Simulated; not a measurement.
# C on Pt(111): change of the work function, part 2 of 5

Aim: the work function of Pt(111) at several coverages of C (fcc site), and the dipole that each adsorbate carries.

Plane-wave DFT, PBEsol, built-in PAW (the session's first sound run).

So far, work function, upper face (eV): step 2 (the clean slab) 5.79.

In doubt: Bader basins on short bonds can need a finer grid, which would bear on Bader charges.

### Step 3. The covered slab, k-mesh 6×6×1, coverage 0.25 ML

System of this step: Pt16C (C/Pt(111)). The cell holds 17 atoms: 16 Pt and 1 C. Cell: a = 5.544 Å, b = 5.544 Å, c = 26.159 Å, α = 90.0°, β = 90.0°, γ = 60.0°. Vacuum lies along c.

The clean slab as it ended is repeated in the plane and the adsorbate is set on one face; the cell's size fixes the coverage, and the k-mesh shrinks with it to keep the sampling density about even. Adsorbate and upper layers relax, since the dipole depends on the height.

Contents of input.yaml:

```yaml
crystal:
  lattice:
    - [5.5437171645, 1.0e-10, 0.0]
    - [2.7718585822, 4.8009998959, 0.0]
    - [0.0, 0.0, 26.1588668258]
  atoms:
    - { symbol: Pt, position: [0.0, 0.0, 0.3440516005] }
    - { symbol: Pt, position: [0.1666666667, 0.1666666667, 0.4305696088] }
    - { symbol: Pt, position: [0.3333333333, 0.3333333333, 0.5160858297] }
    - { symbol: Pt, position: [0.0, 0.0, 0.6027945842] }
    - { symbol: Pt, position: [0.0, 0.5, 0.3440516005] }
    - { symbol: Pt, position: [0.1666666667, 0.6666666667, 0.4305696088] }
    - { symbol: Pt, position: [0.3333333333, 0.8333333333, 0.5160858297] }
    - { symbol: Pt, position: [0.0, 0.5, 0.6027945842] }
    - { symbol: Pt, position: [0.5, 0.0, 0.3440516005] }
    - { symbol: Pt, position: [0.6666666667, 0.1666666667, 0.4305696088] }
    - { symbol: Pt, position: [0.8333333333, 0.3333333333, 0.5160858297] }
    - { symbol: Pt, position: [0.5, 0.0, 0.6027945842] }
    - { symbol: Pt, position: [0.5, 0.5, 0.3440516005] }
    - { symbol: Pt, position: [0.6666666667, 0.6666666667, 0.4305696088] }
    - { symbol: Pt, position: [0.8333333333, 0.8333333333, 0.5160858297] }
    - { symbol: Pt, position: [0.5, 0.5, 0.6027945842] }
    - { symbol: C, position: [0.1666666667, 0.1666666667, 0.6559483995] }
kpoints:
  mp_grid: { grid: [6, 6, 1] }
hamiltonian:
  xc: pbesol
scf:
  occupations: { method: fermi_dirac, width: 0.1 }
  convergence: { dr2_threshold: 1.0e-08 }
efield:
  axis: 3
  dipole_correction: true
  ramp_position: 0.97
  ramp_width: 0.06
relax:
  f_tol: 0.02
  max_steps: 60
  constraints: [{ sites: [0, 1, 4, 5, 8, 9, 12, 13] }]
output:
  bader: true
  dos: { projected: true, e_range: [-8, 4] }
  write_potential: true
  write_density: true
  volumetric_format: npy
  elf: true
```

Started as:

```sh
> dft run input.yaml --threads 4 --pin off --max-ram 12288MiB --backend cpu --events-out ev --progress --plain --runs-dir out
```

Numbers of over 12 decimals in the logs are rounded to 6 here.

Output:

```text
[...]
Crystal: 17 atoms, lattice volume = 696.228 Å³
Basis set: ecut = 420 eV, 13659 PW (Γ), exchange–correlation on 80×80×360 points (8 copies of the dense FFT grid, shifted against one another)
Bands: 176, of which v1, the nominal top of the filled ones, is band 146 counted from 1 (145 counted from 0)
Symmetry: 6 space group operations
[...]
k-points: 7 of 36 (time reversal used)
[...]
SCF iter   1: F=—  HF=-198380.632321 eV  |F-HF|=—  |Δ(HF+E_count)|=         —  Δρ=7.74e-3  dr2=1.80e0  ethr=1.77e-3  p=-0.088 e·Å  D=-2.30e-2 V/Å  ΔV_dip=0.60 eV  dr2_dipole=6.47e-2  V_vac-E_F(+/−)=5.94/5.34 eV  ⟨swp⟩=7.3  Hψ=5222  notcnv=0  defer=57
[...]
SCF iter  12: F=-198380.546763 eV  HF=-198380.546763 eV  |F-HF|=1.70e-8  |Δ(HF+E_count)|=   3.76e-8  Δρ=6.09e-7  dr2=5.37e-9  ethr=3.42e-12  p=-0.050 e·Å  D=-1.30e-2 V/Å  ΔV_dip=0.34 eV  dr2_dipole=3.69e-10  V_vac-E_F(+/−)=6.15/5.81 eV  ⟨swp⟩=16.4  Hψ=9684  notcnv=0
SCF 1 converged in 12 iterations: F = -198380.546763 eV  dr2 = 5.37e-9
[...]
relax step   1: F+E_penalty+E_count = -198380.54676336 eV  Δ(F+E_penalty+E_count) = +0.000e0 eV  max|allowed force component| = 3.554e0 eV/Å  Δτ_max = 0.0000 Å  (12 SCF iters, accepted)
[...]
SCF iter  13: F=-198381.213436 eV  HF=-198381.213436 eV  |F-HF|=1.35e-8  |Δ(HF+E_count)|=   1.48e-8  Δρ=4.05e-7  dr2=1.99e-9  ethr=3.42e-12  p=-0.026 e·Å  D=-6.74e-3 V/Å  ΔV_dip=0.18 eV  dr2_dipole=6.84e-11  V_vac-E_F(+/−)=5.99/5.81 eV  ⟨swp⟩=14.4  Hψ=8580  notcnv=0
SCF 2 converged in 13 iterations: F = -198381.213436 eV  dr2 = 1.99e-9
[...]
relax step   2: F+E_penalty+E_count = -198381.21343573 eV  Δ(F+E_penalty+E_count) = -6.667e-1 eV  max|allowed force component| = 2.213e0 eV/Å  Δτ_max = 0.1891 Å  (13 SCF iters, accepted)
SCF iter   1: F=—  HF=-198381.492729 eV  |F-HF|=—  |Δ(HF+E_count)|=         —  Δρ=5.70e-3  dr2=2.16e-1  ethr=6.44e-4  p=-0.026 e·Å  D=-6.74e-3 V/Å  ΔV_dip=0.18 eV  dr2_dipole=9.76e-3  V_vac-E_F(+/−)=5.99/5.81 eV  ⟨swp⟩=4.9  Hψ=3438  notcnv=0  defer=85
[...]
SCF iter  12: F=-198381.435752 eV  HF=-198381.435752 eV  |F-HF|=1.59e-8  |Δ(HF+E_count)|=   5.53e-8  Δρ=5.27e-7  dr2=5.77e-9  ethr=3.42e-12  p=0.002 e·Å  D=5.40e-4 V/Å  ΔV_dip=-0.01 eV  dr2_dipole=4.43e-10  V_vac-E_F(+/−)=5.79/5.80 eV  ⟨swp⟩=15.1  Hψ=8807  notcnv=0
SCF 3 converged in 12 iterations: F = -198381.435752 eV  dr2 = 5.77e-9
[...]
relax step   3: F+E_penalty+E_count = -198381.43575195 eV  Δ(F+E_penalty+E_count) = -2.223e-1 eV  max|allowed force component| = 6.379e-1 eV/Å  Δτ_max = 0.1946 Å  (12 SCF iters, accepted)
[...]
relax step   4: F+E_penalty+E_count = -198381.47174310 eV  Δ(F+E_penalty+E_count) = -3.599e-2 eV  max|allowed force component| = 6.383e-2 eV/Å  Δτ_max = 0.0773 Å  (11 SCF iters, accepted)
SCF iter   1: F=—  HF=-198381.472211 eV  |F-HF|=—  |Δ(HF+E_count)|=         —  Δρ=4.00e-4  dr2=9.36e-4  ethr=2.62e-6  p=0.005 e·Å  D=1.19e-3 V/Å  ΔV_dip=-0.03 eV  dr2_dipole=9.25e-6  V_vac-E_F(+/−)=5.76/5.79 eV  ⟨swp⟩=2.9  Hψ=2395  notcnv=0  defer=57
[...]
SCF iter   8: F=-198381.472360 eV  HF=-198381.472360 eV  |F-HF|=3.12e-8  |Δ(HF+E_count)|=   3.91e-8  Δρ=6.37e-7  dr2=7.36e-9  ethr=3.42e-12  p=0.006 e·Å  D=1.49e-3 V/Å  ΔV_dip=-0.04 eV  dr2_dipole=2.52e-10  V_vac-E_F(+/−)=5.75/5.79 eV  ⟨swp⟩=12.9  Hψ=8955  notcnv=0
SCF 5 converged in 8 iterations: F = -198381.472360 eV  dr2 = 7.36e-9
relax step   5: F+E_penalty+E_count = -198381.47236046 eV  Δ(F+E_penalty+E_count) = -6.174e-4 eV  max|allowed force component| = 8.270e-3 eV/Å  Δτ_max = 0.0076 Å  (8 SCF iters, accepted)
NSCF: frozen V_eff on 7 k-points
[...]
SCF converged after 8 iterations
Free energy (F): -198381.472360 eV
[...]
Internal energy: -198380.701068 eV  (E = F + TS)
E sigma→0 (E₀):  -198381.086714 eV
Entropy (-TS):   -0.771293 eV (-45.370 meV/atom)
Fermi energy:    4.422229 eV
Dipole field:    D = 0.001506 V/Å  (p = 0.005796 e·Å, saw-weighted, corrected)
Work function:   Φ+ = 5.7537 eV   Φ− = 5.7931 eV
[...]
--- Forces (eV/Å), atoms counted from 1 ---
  atom   1  Pt     0.00446937     0.00258039    -0.02389632
  atom   2  Pt     0.00000000    -0.00000000     0.18501479
  atom   3  Pt     0.00185277     0.00106970     0.00260619
  atom   4  Pt     0.00464969     0.00268450     0.00162996
  atom   5  Pt     0.00000000    -0.00516079    -0.02389632
  atom   6  Pt    -0.04649563     0.02684426     0.03699121
  atom   7  Pt     0.00000000    -0.00213940     0.00260619
  atom   8  Pt     0.00000000    -0.00536899     0.00162996
  atom   9  Pt    -0.00446937     0.00258039    -0.02389632
  atom  10  Pt     0.00000000    -0.05368853     0.03699121
  atom  11  Pt    -0.00185277     0.00106970     0.00260619
  atom  12  Pt    -0.00464969     0.00268450     0.00162996
  atom  13  Pt     0.00000000    -0.00000000    -0.22572421
  atom  14  Pt     0.04649563     0.02684426     0.03699121
  atom  15  Pt     0.00000000     0.00000000    -0.00827019
  atom  16  Pt    -0.00000000    -0.00000000     0.00299148
  atom  17  C     -0.00000000     0.00000000    -0.00599551
  max |Σ_I F_I| component: 9.48e-6 eV/Å
--- Band table (eV; the first three rows and the last of 7) ---
  k-point 0: bands = [... 142 lower, 4.5689, 4.7163, 4.7163, 4.7460, 4.7520, 4.9112, 4.9112, 5.0056, ... 26 higher]
  k-point 1: bands = [... 142 lower, 4.3465, 4.4282, 4.4383, 4.5086, 4.6617, 4.6744, 4.7274, 4.9502, ... 26 higher]
  k-point 2: bands = [... 142 lower, 3.9801, 4.1929, 4.3162, 4.3424, 4.4787, 4.5300, 4.6312, 4.6754, ... 26 higher]
  k-point 6: bands = [... 142 lower, 3.9529, 3.9801, 3.9827, 4.0284, 4.0682, 4.0734, 4.1361, 4.1576, ... 26 higher]
--- Relaxed structure (5 steps of the walk, 5 accepted, 0 SCFs on fresh bases) ---
  F+E_penalty+E_count = -198381.47236046 eV   max|allowed force component| = 8.270e-3 eV/Å
  atoms:
[...]
- { symbol: Pt, position: [0.166667, 0.166667, 0.4305696088] }
    - { symbol: Pt, position: [0.332564, 0.332564, 0.516233] }
    - { symbol: Pt, position: [-0.00620667, -0.00620667, 0.607984] }
    - { symbol: Pt, position: [2.7755575615628914e-17, 0.500000, 0.3440516005] }
    - { symbol: Pt, position: [0.166667, 0.666667, 0.4305696088] }
    - { symbol: Pt, position: [0.332564, 0.834871, 0.516233] }
    - { symbol: Pt, position: [-0.00620667, 0.512413, 0.607984] }
    - { symbol: Pt, position: [0.500000, -1.7959490104895715e-17, 0.3440516005] }
    - { symbol: Pt, position: [0.666667, 0.166667, 0.4305696088] }
    - { symbol: Pt, position: [0.834871, 0.332564, 0.516233] }
    - { symbol: Pt, position: [0.512413, -0.00620667, 0.607984] }
    - { symbol: Pt, position: [0.500000, 0.500000, 0.3440516005] }
    - { symbol: Pt, position: [0.666667, 0.666667, 0.4305696088] }
    - { symbol: Pt, position: [0.833333, 0.833333, 0.519304] }
    - { symbol: Pt, position: [0.500000, 0.500000, 0.600723] }
    - { symbol: C, position: [0.166667, 0.166667, 0.643548] }
--- Bader charges: 17 sites ---
  site symbol  charge [e]  shift [e]
     0     Pt     -0.0443     0.0000
     1     Pt      0.0478     0.0000
     2     Pt      0.0196     0.0000
     3     Pt      0.0981     0.0010
     4     Pt     -0.0443     0.0000
     5     Pt      0.0440     0.0000
     6     Pt      0.0196     0.0000
     7     Pt      0.0981     0.0010
     8     Pt     -0.0443     0.0000
     9     Pt      0.0440     0.0000
    10     Pt      0.0196     0.0000
    11     Pt      0.0981     0.0010
    12     Pt     -0.0462     0.0000
    13     Pt      0.0440     0.0000
    14     Pt     -0.0653     0.0000
    15     Pt     -0.0524     0.0001
    16      C     -0.2361     0.0031
  estimated error of the sums over rays = 3.7e-4 e
```

It took 3.3 min on 4 threads of Intel Xeon Platinum 8259CL at 2.50GHz (Skylake/Cascade Lake), shared host; peak memory 3 GiB.

The steps of the relaxation:

| step | energy less that of the first step (eV) | largest force component (eV/Å) |
| --- | --- | --- |
| 1 | 0.0000 | 3.5541 |
| 2 | -0.6667 | 2.2132 |
| 3 | -0.8890 | 0.6379 |
| 4 | -0.9250 | 0.0638 |
| 5 | -0.9256 | 0.0083 |

Forces are held to the 6 operations that the run works with; a distortion that breaks them can't arise in this run.

The atoms that moved most (Å):

| atom | dx | dy | dz | length |
| --- | --- | --- | --- | --- |
| C17 | 0.000 | 0.000 | -0.324 | 0.324 |
| Pt4 | -0.052 | -0.030 | 0.136 | 0.148 |
| Pt12 | 0.052 | -0.030 | 0.136 | 0.148 |
| Pt8 | 0.000 | 0.060 | 0.136 | 0.148 |
| Pt15 | 0.000 | 0.000 | 0.084 | 0.084 |
| Pt16 | 0.000 | 0.000 | -0.054 | 0.054 |
| Pt11 | 0.006 | -0.004 | 0.004 | 0.008 |
| Pt7 | 0.000 | 0.007 | 0.004 | 0.008 |

The relaxed structure:

```xyz
17
Lattice="5.5437 0.0000 0.0000 2.7719 4.8010 0.0000 0.0000 0.0000 26.1589" Properties=species:S:1:pos:R:3
Pt    0.0000    0.0000    9.0000
Pt    1.3859    0.8002   11.2632
Pt    2.7655    1.5966   13.5041
Pt   -0.0516   -0.0298   15.9042
Pt    1.3859    2.4005    9.0000
Pt    2.7719    3.2007   11.2632
Pt    4.1578    4.0082   13.5041
Pt    1.3859    2.4601   15.9042
Pt    2.7719    0.0000    9.0000
Pt    4.1578    0.8002   11.2632
Pt    5.5501    1.5966   13.5041
Pt    2.8235   -0.0298   15.9042
Pt    4.1578    2.4005    9.0000
Pt    5.5437    3.2007   11.2632
Pt    6.9296    4.0008   13.5844
Pt    4.1578    2.4005   15.7142
C     1.3859    0.8002   16.8345
```

Numbers from this step:

* energy at zero smearing: -198381.0867 eV
* work function, upper face: 5.754 eV
* work function, lower face: 5.793 eV
* dipole along the normal: 0.005796 e·Å
* step between the vacuum levels: -0.03940 eV

Running mean over 2.263 Å of the planar mean; the ramp of the sawtooth is left out. Electron's electrostatic potential energy less the Fermi level against z:

| z (Å) | electron's electrostatic potential energy less the Fermi level (eV) |
| --- | --- |
| 4 | 5.79 |
| 5 | 5.79 |
| 6 | 5.74 |
| 7 | 4.73 |
| 8 | -4.88 |
| 9 | -11.5 |
| 10 | -12.0 |
| 11 | -12.1 |
| 12 | -12.2 |
| 13 | -12.2 |
| 14 | -11.8 |
| 15 | -11.5 |
| 16 | -12.7 |
| 17 | -4.63 |
| 18 | 4.31 |
| 19 | 5.68 |
| 20 | 5.75 |
| 21 | 5.75 |
| 22 | 5.75 |
| 23 | 5.75 |

The density of states has structure finer than the step of the table below, so its rows give means over 0.25 eV, whole bins alone (the curve runs from -8 to 1.98 eV). Peaks (eV: height): -4.360: 39.1, -3.820: 51.3, -3.190: 41.1, -3.040: 39.4, -2.410: 39.0, -1.560: 52.1, 1.230: 38.2.

The density of states by energy, zero at the Fermi level; means over each step:

energy (eV), density of states (states/eV a cell) and a bar:
```
    -7.75        2.8 
    -7.50        3.7 #
    -7.25        7.4 #####
    -7.00        5.2 ###
    -6.75       13.9 ############
    -6.50       14.7 ############
    -6.25       18.4 ################
    -6.00       21.7 ####################
    -5.75       22.1 ####################
    -5.50       18.8 #################
    -5.25       15.1 #############
    -5.00       19.6 ##################
    -4.75       19.4 #################
    -4.50       20.7 ###################
    -4.25       23.3 #####################
    -4.00       21.5 ####################
    -3.75       29.7 ############################
    -3.50       29.8 ############################
    -3.25       31.4 ##############################
    -3.00       29.2 ############################
    -2.75       19.8 ##################
    -2.50       20.0 ##################
    -2.25       21.7 ####################
    -2.00       21.3 ###################
    -1.75       23.3 ######################
    -1.50       27.6 ##########################
    -1.25       24.1 ######################
    -1.00       21.1 ###################
    -0.75       20.5 ###################
    -0.50       21.8 ####################
    -0.25       27.3 ##########################
     0.00       25.2 #######################
     0.25       16.7 ###############
     0.50        8.3 ######
     0.75        6.8 ####
     1.00        6.1 ###
     1.25        9.9 #######
     1.50        3.0 
     1.75        7.8 #####
```

Projected DOS per atom over height of the atomic layer and energy from the Fermi level. Layers: Pt4 Pt4 Pt4 Pt4 C from below.

Ten even steps from '_' (0.12 states/eV) to '@' (2.47 states/eV), each cell a mean:
```
________::
______..--
..______::
::::::....
**##**--__
##**++==__
**======__
##==++**..
**--++++..
**====**__
##----++..
@@##**++__
**######__
--++++++..
--==++==__
--====++..
--++====..
--**++--::
..====--::
__::::....
______....
__________
```
Columns: height of the atomic layer (Å) from 9 to 16.8 (not evenly spaced); rows upwards: energy from the Fermi level (eV) from -7.96 to 1.95.

Valence density in the ca plane at fractional y = 0.167, with atoms of Pt and C within 0.2 Å of it. It is the smooth field of the valence electrons, not physical close to the nuclei.

Ten steps, logarithmic in the rise over the least value, from '0' (0 e/Å³) to '9' (11 e/Å³), each cell a mean:
```
35654223332235654324555321000000000000000000
35653223332235654334555310000000000000000000
34443235664334443223444210000000000000000000
23332358986323332222332210000000000000000000
22222369997422222112222110000000000000000000
22322368997422222122332110000000000000000000
23433347775333433223443210000000000000000000
35553234443234554224554310000000000000000000
35654223332235664334565321000000000000000000
35543234443234554223454432000000000000000000
23433347875333433222344543100000000000000000
22222368997422322112245554200000000000000000
22222369997422222112245554200000000000000000
23332358986323332212345553200000000000000000
34543235654334443223444432100000000000000000
```
Columns run along c (16.0 Å, from fractional 0.32 to 0.93 of the cell), rows up along a (5.5 Å). Atoms in or near the plane, at fractional coordinates: Pt at (0.43, 0.17), Pt at (0.43, 0.67), C at (0.64, 0.17).

Electrostatic potential energy in the ca plane at fractional y = 0.167, with atoms of Pt and C within 0.2 Å of it. With pseudopotentials it is smooth inside the atoms' cores, unlike the true potential.

Ten even steps from '0' (-55 eV) to '9' (10 eV), each cell a mean:
```
85458998889986457897556899999999999999999999
85468998889986457897556899999999999999999999
87778985457887678998778999999999999999999999
99889851004898889999889999999999999999999999
99999830002799999999999999999999999999999999
99999840002799999999999999999999999999999999
98788873126898888998878999999999999999999999
86568988778987568998657899999999999999999999
85458999889986447897546899999999999999999999
86568987778986568998667899999999999999999999
98889873126898788999887668999999999999999999
99999840002799999999984017999999999999999999
99999830002799999999983006999999999999999999
98889851004898889999886348999999999999999999
87678986457887678998777789999999999999999999
```
Columns run along c (16.0 Å, from fractional 0.32 to 0.93 of the cell; values clipped at the 3rd and 97th percentile), rows up along a (5.5 Å). Atoms in or near the plane, at fractional coordinates: Pt at (0.43, 0.17), Pt at (0.43, 0.67), C at (0.64, 0.17).

ELF in the ca plane at fractional y = 0.167, with atoms of Pt and C within 0.2 Å of it. It is the smooth field of the valence electrons, not physical close to the nuclei.

Values, 8 rows by 16 columns, each cell a mean:
```
0.36 0.33 0.24 0.26 0.29 0.40 0.25 0.36 0.33 0.22 0.04 0.00 0.00 0.00 0.00 0.00
0.29 0.26 0.36 0.44 0.26 0.30 0.21 0.29 0.26 0.10 0.01 0.00 0.00 0.00 0.00 0.00
0.26 0.25 0.50 0.61 0.25 0.23 0.15 0.26 0.25 0.07 0.01 0.00 0.00 0.00 0.00 0.00
0.29 0.26 0.38 0.46 0.26 0.28 0.21 0.29 0.26 0.10 0.01 0.00 0.00 0.00 0.00 0.00
0.36 0.33 0.24 0.26 0.29 0.40 0.25 0.36 0.32 0.21 0.04 0.00 0.00 0.00 0.00 0.00
0.29 0.26 0.36 0.44 0.27 0.30 0.20 0.28 0.60 0.62 0.15 0.01 0.00 0.00 0.00 0.00
0.26 0.25 0.50 0.61 0.26 0.24 0.13 0.31 0.39 0.75 0.26 0.01 0.00 0.00 0.00 0.00
0.29 0.26 0.38 0.46 0.26 0.29 0.20 0.29 0.61 0.65 0.16 0.01 0.00 0.00 0.00 0.00
```
Columns run along c (16.0 Å, from fractional 0.32 to 0.93 of the cell), rows up along a (5.5 Å). Atoms in or near the plane, at fractional coordinates: Pt at (0.43, 0.17), Pt at (0.43, 0.67), C at (0.64, 0.17).

The relaxation took 5 steps and lowered the energy by 0.93 eV; the largest force on the free atoms ends at 0.0083 eV/Å.

By hand: a sheet of dipoles makes a step −p/(ε₀A) in the electron's potential. With e/ε₀ = 180.95 V·Å, p = 0.005796 e·Å and A = 26.62 Å², that is −180.95 × (0.005796) / 26.62 = -0.039 eV, and the two vacuum levels of the run differ by -0.039 eV.

The covered face has 5.75 eV, -0.03 eV against the clean one; the bare back face has moved by +0.01 eV, a measure of how thin the slab is.

(Continued in part 3 of 5.)

[Logs are printed without paths, hosts, clocks, repeated set-up lines and the standing remarks that a program may print on its own settings, such as how far it seeks lower states.]

[Hosts, paths, dates, database ids (printed as entryN), source tags and the programs' standing remarks are cut or masked in the printed files.]

[Maps of the electrostatic potential energy from the program leave out the sawtooth potential of an applied field or a dipole correction, so their vacuum need not be flat; planar profiles and work functions include it.]

[The density of states shown here was stored with 400 of the rows of the run's finer table, so its peaks can read low, often by over a quarter, or be missed, and its means over a window can be off by a tenth or more.]
